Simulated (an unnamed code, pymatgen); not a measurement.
# MgMn₂Al₂, a series: the Al site 2 moved along a free direction

Space group I4/mmm (no. 139), a = 3.8643 Å, c = 11.4954 Å.

```
site  atom    x    y       z
  4d    Mn    0  1/2     1/4
  4e    Al  1/2  1/2  0.1109
  2a    Mg    0    0       0
```

The structure is made up (other elements in a known structure type) and was relaxed with DFT (PBE) in that symmetry; it need not be stable.

The pattern is calculated, not measured: kinematic powder X-ray diffraction, neutral independent atoms without anomalous dispersion, Lorentz-polarisation factor of an unpolarised beam without monochromator (pymatgen; isotropic B of 1.15 Å² (Mn), 1.2 Å² (Al) and 1.26 Å² (Mg)).

Radiation: X-rays of λ = 0.7293 Å; lines of intensity 0.1 or more. Sites are counted in the order of the table. The series: the Al site 2 moved along a free direction, symmetry kept. The site goes to (0.5000, 0.5000, 0.1087); (0.5000, 0.5000, 0.1019) at the smallest and largest shift.

The cell is held, so positions stay and only intensities move (strongest line of each pattern = 100).

| 2θ (°) | hkl | shift (Å) = 0 | 0.0259 | 0.0518 | 0.1036 |
| --- | --- | --- | --- | --- | --- |
| 7.28 | 002 | 59.8 | 56.2 | 52.8 | 46.6 |
| 11.43 | 101 | 3.6 | 3.7 | 3.9 | 4.2 |
| 14.58 | 004 | 13.6 | 13.7 | 13.8 | 14.2 |
| 15.34 | 110 | 3.3 | 3.2 | 3.2 | 3.0 |
| 15.40 | 103 | 16.8 | 15.2 | 13.8 | 11.0 |
| 17.00 | 112 | 100.0 | 100.0 | 100.0 | 100.0 |
| 21.22 | 114 | 43.3 | 41.8 | 40.2 | 36.9 |
| 21.27 | 105 | 13.6 | 13.7 | 13.8 | 13.6 |
| 21.76 | 200 | 39.2 | 38.5 | 37.7 | 36.3 |
| 21.94 | 006 | 6.7 | 7.0 | 7.3 | 7.8 |
| 22.97 | 202 | 10.3 | 9.7 | 9.1 | 8.1 |
| 24.64 | 211 | 0.7 | 0.8 | 0.8 | 0.8 |
| 26.29 | 204 | 8.0 | 8.1 | 8.2 | 8.4 |
| 26.77 | 213 | 5.9 | 5.4 | 4.8 | 3.9 |
| 26.88 | 116 | 12.1 | 11.0 | 10.0 | 8.4 |
| 27.92 | 107 | 0.2 | 0.4 | 0.7 | 1.2 |
| 29.40 | 008 | 5.8 | 5.5 | 5.0 | 4.2 |
| 30.61 | 215 | 7.8 | 7.8 | 7.9 | 7.8 |
| 30.96 | 220 | 11.0 | 10.8 | 10.6 | 10.2 |
| 31.09 | 206 | 7.5 | 7.8 | 8.2 | 8.8 |
| 31.84 | 222 | 2.9 | 2.8 | 2.6 | 2.3 |
| 33.10 | 301 | 0.1 | 0.1 | 0.1 | 0.2 |
| 33.32 | 118 | 0.8 | 0.9 | 1.1 | 1.6 |
| 34.38 | 224 | 2.6 | 2.6 | 2.7 | 2.8 |
| 34.72 | 310 | 0.3 | 0.3 | 0.3 | 0.3 |
| 34.75 | 303 | 1.1 | 1.0 | 0.9 | 0.7 |
| 35.00 | 109 | 0.3 | 0.3 | 0.3 | 0.2 |
| 35.52 | 312 | 14.2 | 14.2 | 14.2 | 14.2 |
| 35.67 | 217 | 0.2 | 0.3 | 0.5 | 0.9 |
| 36.87 | 208 | 9.0 | 8.4 | 7.8 | 6.5 |
| 36.99 | 0 0 10 | 0.1 | <0.1 | <0.1 | <0.1 |
| 37.84 | 314 | 9.5 | 9.2 | 8.8 | 8.1 |
| 37.87 | 305 | 1.6 | 1.6 | 1.6 | 1.6 |
| 38.27 | 226 | 3.1 | 3.2 | 3.4 | 3.6 |
| 39.96 | 321 | 0.1 | 0.1 | 0.1 | 0.1 |

Among lines that reach an intensity of 2 and stay in both lists, at shift (Å) = 0.1036 206 rises most in proportion (7.5 to 8.8) and 103 falls most (16.8 to 11.0). Each list is scaled to its own strongest line, so a change of that line moves all others; ratios of lines are what counts.

Measured cost of this study's runs, whether or not they are used above (MgMn2Al2), all on 4 threads of Arm Neoverse V1, shared host:

| program | run | level | atoms | k-mesh | cutoff | runs | wall time |
| --- | --- | --- | --- | --- | --- | --- | --- |
| pymatgen | X-ray powder pattern | – | – | – | – | 4 | 1.4 to 1.5 s each |
| unnamed code | cell relaxation | PBE, spin-polarised | 5 | 9×9×9 | 420 eV | 1 | 62 s |

[Logs are printed without paths, hosts, clocks, repeated set-up lines and the standing remarks that a program may print on its own settings, such as how far it seeks lower states.]

[A formula made up here can match a known compound.]
